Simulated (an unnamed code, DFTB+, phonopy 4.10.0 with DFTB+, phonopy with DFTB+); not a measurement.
# TiPbSe3 (Pm-3m): a ladder for phonons, part 3 of 3

Wanted: phonons of TiPbSe3 (Pm-3m) from tight binding beside DFT.

unnamed code; DFT LDA, scalar-relativistic, plane waves, PAW (first level; the others are named where they enter).

So far, highest frequency (cm⁻¹): step 8 (force constants by phonopy, DFTB+ GFN1-xTB) 277.

The structure was built from a prototype and need not be the compound's stable phase.

## Step 12: From forces to phonons, DFTB+ GFN1-xTB (own cell)

Level of this step: GFN1-xTB tight binding, periodic (phonopy 4.10.0 with DFTB+).

phonons.py reads:

```python
import numpy as np
import phonopy

ph = phonopy.load('phonopy_disp.yaml', produce_fc=False, is_nac=False)
f = np.load('forces.npy')
ph.forces = f - f.mean(axis=1, keepdims=True)
ph.produce_force_constants()
ph.symmetrize_force_constants()
ph.run_mesh([2, 2, 2], is_gamma_center=True)
m = ph.get_mesh_dict()
for q, w, x in zip(m['qpoints'], m['weights'], m['frequencies']):
    print('q', np.round(q, 4), 'weight', w, 'THz', np.round(x, 3))
ph.run_mesh([15, 15, 15], is_gamma_center=True)
ph.run_thermal_properties(temperatures=[100, 300], cutoff_frequency=0.05)
for t, F, S, C in zip(*ph.thermal_properties.thermal_properties):
    print(f'T {t:.0f} K  F {F:.3f} kJ/mol  S {S:.3f} J/K/mol  Cv {C:.3f} J/K/mol')
```

Run with:

```
> python phonons.py
```

The program printed:

```text
<dir> DeprecationWarning: get_mesh_dict() is deprecated. Use the mesh property to access the Mesh result object; its qpoints, weights, frequencies, eigenvectors, and group_velocities attributes replace the dict keys.
  m = ph.get_mesh_dict()
q [0. 0. 0.] weight 1 THz [-4.417 -4.417 -4.417 -2.964 -2.964 -2.964 -0.    -0.     0.     1.08
  1.08   1.08   9.711  9.711  9.711]
q [-0.5  0.   0. ] weight 3 THz [-3.325 -3.325 -2.542 -2.371 -2.371 -1.317  1.289  1.289  1.419  1.419
  2.054  7.911  7.915  9.746  9.746]
q [-0.5 -0.5  0. ] weight 3 THz [-4.449 -3.794 -3.794 -2.057  0.375  0.375  1.584  1.584  1.623  3.867
  6.313  7.552  7.552  8.629  9.743]
q [-0.5 -0.5 -0.5] weight 1 THz [-4.524 -4.524 -4.524 -3.186 -3.186 -3.186  3.456  3.456  3.456  5.978
  5.978  7.764  7.764  7.764  9.314]
T 100 K  F 7.540 kJ/mol  S 43.362 J/K/mol  Cv 46.114 J/K/mol
T 300 K  F -8.486 kJ/mol  S 109.251 J/K/mol  Cv 69.662 J/K/mol
```

Numbers from this step:

```
share of modes beyond 3i cm⁻¹ on the dense interpolated mesh       : 0.396
lowest frequency on the path                                       : -150.9 cm⁻¹
highest optical zone-centre mode (no LO-TO term)                   : 323.9 cm⁻¹
lowest optical zone-centre mode                                    : -147.3 cm⁻¹
lowest mode on the q mesh (acoustic ones at the zone centre apart) : -150.9 cm⁻¹
```

No LO-TO term; unit eigenvectors of the mass-weighted matrix. Modes at Γ, with each element's share of the kinetic energy (negative means imaginary):

```csv
mode,frequency (cm⁻¹),symmetry,Ti %,Pb %,Se %
1,-147.3,T1u,6,34,60
2,-147.3,T1u,6,34,60
3,-147.3,T1u,6,34,60
4,-98.9,T2u,0,0,100
5,-98.9,T2u,0,0,100
6,-98.9,T2u,0,0,100
7,0.0,T1u,10,42,48
8,0.0,T1u,10,42,48
9,0.0,T1u,10,42,48
10,36.0,T1u,49,24,27
11,36.0,T1u,49,24,27
12,36.0,T1u,49,24,27
13,323.9,T1u,36,0,64
14,323.9,T1u,36,0,64
15,323.9,T1u,36,0,64
```

Displacements in mode 2 (-147.3 cm⁻¹), the largest set to 1:
```
Ti1  0.02  0.14  0.56
Pb2  0.02  0.16  0.66
Se3  0.00 -0.24 -1.00
Se4 -0.03 -0.02 -1.00
Se5 -0.03 -0.24 -0.07
```

Displacements in mode 11 (36.0 cm⁻¹), the largest set to 1:
```
Ti1  0.13  0.41  1.00
Pb2 -0.04 -0.14 -0.34
Se3  0.07 -0.06 -0.14
Se4 -0.02  0.22 -0.14
Se5 -0.02 -0.06  0.55
```

Frequencies (cm⁻¹) at each irreducible wavevector; negative means imaginary. Frequencies by wavevector:

```csv
q (fractions),star,mode 1,mode 2,mode 3,mode 4,mode 13,mode 14,mode 15
0 0 0,1,-147.3,-147.3,-147.3,-98.88,323.9,323.9,323.9
-0.5 0 0,3,-110.9,-110.9,-84.78,-79.07,264,325.1,325.1
-0.5 -0.5 0,3,-148.4,-126.6,-126.6,-68.6,251.9,287.9,325
-0.5 -0.5 -0.5,1,-150.9,-150.9,-150.9,-106.3,259,259,310.7
```

Phonopy, no LO-TO term. The phonon branches at the labelled points (cm⁻¹):

```csv
point,branch 1,branch 2,branch 3,branch 4,branch 12,branch 13,branch 14,branch 15
Γ,-147,-147,-147,-99,36,324,324,324
halfway,-132,-132,-106,-92,161,310,324,324
X,-111,-111,-85,-79,264,264,325,325
halfway,-133,-111,-111,-95,254,258,313,325
M,-148,-127,-127,-69,252,252,288,325
halfway,-132,-116,-112,-92,166,300,318,325
Γ,-147,-147,-147,-99,36,324,324,324
halfway,-125,-125,-122,-92,175,299,299,328
R,-151,-151,-151,-106,259,259,259,311
halfway,-134,-129,-114,-103,248,257,298,325
X,-111,-111,-85,-79,264,264,325,325
jump to R,-151,-151,-151,-106,259,259,259,311
halfway,-150,-133,-133,-100,255,255,271,322
M,-148,-127,-127,-69,252,252,288,325
```

The phonon density of states has structure finer than the step of the table below, so its rows give means over 20 cm⁻¹, whole bins alone (the curve runs from -160 to 348 cm⁻¹). Peaks (cm⁻¹: height): Pb -99.4: 0.0498, 44.2: 0.0125; Se -128.1: 0.0633, 69.8: 0.0330, 104.9: 0.0417, 191.1: 0.0150, 325.2: 0.0808; Ti 66.6: 0.0181, 104.9: 0.0167, 140.0: 0.0125, 219.8: 0.0132, 245.4: 0.0177, 261.3: 0.0231, 325.2: 0.0408.

Phonopy on the run's constants, 13x13x13 mesh, Gaussian sigma 3.6 cm-1. Table of phonon density of states by wavenumber; means over each step; values in 1/cm⁻¹/cell:

```csv
wavenumber (cm⁻¹),Pb,Se,Ti
-140,0.00668,0.0406,4.4e-4
-120,0.0238,0.0531,7.9e-4
-100,0.0386,0.0395,6.1e-4
-80,0.0206,0.0346,4.0e-4
-60,0.00968,0.0115,1.4e-4
-40,0.00514,0.00554,8.7e-5
-20,0.00113,0.00152,2.5e-5
0,2.6e-4,5.3e-4,3.1e-5
20,0.00568,0.00668,4.6e-4
40,0.0118,0.0200,0.00647
60,0.00898,0.0253,0.0117
80,0.00680,0.0259,0.00357
100,0.00621,0.0346,0.0105
120,0.00255,0.0210,0.00282
140,8.0e-4,0.00821,0.00942
160,2.5e-4,0.00583,0.00563
180,2.9e-4,0.00819,0.00658
200,1.3e-4,0.00814,0.00412
220,1.2e-4,0.00507,0.00785
240,1.3e-4,0.00646,0.0103
260,1.5e-4,0.00583,0.0172
280,4.8e-5,0.0106,0.0124
300,2.6e-5,0.0171,0.0118
320,3.0e-5,0.0470,0.0243
```

The thermal lines of the log leave the imaginary modes out and are not taken as results.

The top of the spectrum, reached at another wavevector, goes from 286 cm⁻¹ in the first level to 328 cm⁻¹, in a cell 7.8 % smaller, which alone would push it that way.

## Step 13: Side by side: unnamed-code LDA and DFTB+ GFN1-xTB (own cell)

Modes are paired by rank here, not by symmetry.

Worked out from the results:

| Item | Value |
| --- | --- |
| root-mean-square difference | 41.78 cm⁻¹ |
| largest difference | 70.04 cm⁻¹ |
| root-mean-square difference on the path | 38.3 cm⁻¹ |
| largest difference on the path | 87.5 cm⁻¹ |

The 12 of 57 modes that differ most. Frequencies side by side:

```csv
q (reciprocal lattice),mode,unnamed-code LDA (cm⁻¹),DFTB+ GFN1-xTB (own cell) (cm⁻¹)
0 0 0,1,-81.95,-147.3
0 0 0,2,-81.95,-147.3
0 0 0,3,-81.95,-147.3
0 0 0,13,269.7,323.9
0 0 -0.5,7,-27.03,43.01
0 0 -0.5,14,267.5,325.1
0 0 -0.5,15,267.5,325.1
0 -0.5 -0.5,2,-68.07,-126.6
0 -0.5 -0.5,3,-68.07,-126.6
0 -0.5 -0.5,15,263.2,325
-0.5 -0.5 -0.5,10,134.1,199.4
-0.5 -0.5 -0.5,11,134.1,199.4
```

Lines: unnamed-code LDA. Phonon branches along the path, in cm⁻¹:

```csv
point,branch 1,branch 2,branch 3,branch 4,branch 12,branch 13,branch 14,branch 15
Γ,-82,-82,-82,-58,0,270,270,270
halfway,-72,-72,-45,-45,151,268,269,269
X,-58,-58,-49,-49,235,249,268,268
halfway,-99,-61,-56,-56,224,230,265,273
M,-124,-68,-68,-64,225,225,263,263
halfway,-86,-62,-62,-50,153,252,267,276
Γ,-82,-82,-82,-58,0,270,270,270
halfway,-87,-81,-81,-52,156,248,248,285
R,-118,-118,-118,-56,226,226,226,278
halfway,-100,-91,-79,-56,211,228,244,284
X,-58,-58,-49,-49,235,249,268,268
R,-118,-118,-118,-56,226,226,226,278
halfway,-121,-93,-93,-57,225,226,226,282
M,-124,-68,-68,-64,225,225,263,263
```

The same for DFTB+ GFN1-xTB (own cell):

```csv
point,branch 1,branch 2,branch 3,branch 4,branch 12,branch 13,branch 14,branch 15
Γ,-147,-147,-147,-99,36,324,324,324
X,-111,-111,-85,-79,264,264,325,325
M,-148,-127,-127,-69,252,252,288,325
Γ,-147,-147,-147,-99,36,324,324,324
R,-151,-151,-151,-106,259,259,259,311
X,-111,-111,-85,-79,264,264,325,325
R,-151,-151,-151,-106,259,259,259,311
M,-148,-127,-127,-69,252,252,288,325
```

Differences on the mesh leave out the acoustic modes at Γ and count each listed wavevector once.

The largest difference on the solved modes is 70.0 cm⁻¹, 24 % of the first level's highest frequency, between 27i and 43 cm⁻¹ as paired by rank.

## Step 14: The ladder

Results are set side by side.

No LO-TO term in any row. Ladder, by row:

```csv
level,volume (Å³/atom),highest (cm⁻¹),mean of the real modes (cm⁻¹),"deepest imaginary point, path included (cm⁻¹; 0: none)",zero-point energy (eV/cell),CPU time (s)
unnamed-code LDA,23.31,286.1,155.9,-124.3,–,569.1
DFTB+ GFN1-xTB,23.31,277.2,157.9,-148.2,–,–
DFTB+ GFN1-xTB (own cell),21.5,327.7,174.2,-150.9,–,–
```

The highest mode spans 277.2 to 327.7 cm⁻¹ over the rows.

## Step 15: Results

| Property | Result |
| --- | --- |
| space group after relaxation | Pm-3m |
| volume per atom | 23.3 Å³ |
| highest optical zone-centre mode (no LO-TO term) (first level) | 269.7 cm⁻¹ |
| lowest mode on the q mesh (acoustic ones at the zone centre apart) (first level) | -124.3 cm⁻¹ |
| highest frequency, unnamed-code LDA | 286.1 cm⁻¹ |
| highest frequency, DFTB+ GFN1-xTB | 277.2 cm⁻¹ |
| highest frequency, DFTB+ GFN1-xTB (own cell) | 327.7 cm⁻¹ |

In words: In the first level's cell, DFTB+ GFN1-xTB misses unnamed-code LDA by 13 % of its highest frequency (root mean square). Each in its own relaxed cell, DFTB+ GFN1-xTB misses unnamed-code LDA by 15 % of its highest frequency (root mean square). With unnamed-code LDA, TiPbSe3 is unstable, with a mode at 124i cm⁻¹, and its spectrum reaches 286 cm⁻¹. Imaginary modes count as negative numbers here; near zero a small change of the force constants moves a frequency far, so these shares overstate differences in soft modes and another measure could rank the levels otherwise. Where modes are paired by rank, a crossing of modes can hide larger changes than these shares show. Run on this crystal but set aside and not shown: DFTB+ GFN2-xTB (far from the first level; it missed the first level by 87 % in the root mean square). Fitted and semiempirical models are trusted only near the systems that they were fitted to. These are harmonic frequencies at zero temperature: anharmonic shifts and linewidths and thermal expansion are left out. Spin-orbit coupling is left out, which can matter for the heavy elements here. In a metal the frequencies hang on the k mesh and the smearing, most of all near Kohn anomalies. The structure is a hypothetical one, built on a prototype.

Measured cost of this study's runs, whether or not they are used above (TiPbSe3), all on 2 threads of Intel Xeon Platinum 8488C (Sapphire Rapids), shared host:

| program | run | level | atoms | k-mesh | cutoff | q-mesh | supercell | runs | wall time |
| --- | --- | --- | --- | --- | --- | --- | --- | --- | --- |
| unnamed code | SCF | LDA | 5 | 4×4×4 | 420 eV | – | – | 1 | 1.1 s |
| unnamed code | cell relaxation | LDA | 5 | 4×4×4 | 420 eV | – | – | 1 | 6.6 s |
| unnamed code | cell relaxation | LDA | 5 | 6×6×6 | 420 eV | – | – | 2 | 5.1 to 11 s each |
| unnamed code | DFPT phonons | LDA | 5 | 6×6×6 | 420 eV | 2×2×2 | – | 1 | 4.8 min |

[Host names and launcher messages were left out of these logs when they were recorded.]

[Logs are printed without paths, hosts, clocks, repeated set-up lines and the standing remarks that a program may print on its own settings, such as how far it seeks lower states.]

[Hosts, paths, dates, database ids (printed as entryN), source tags and the programs' standing remarks are cut or masked in the printed files.]
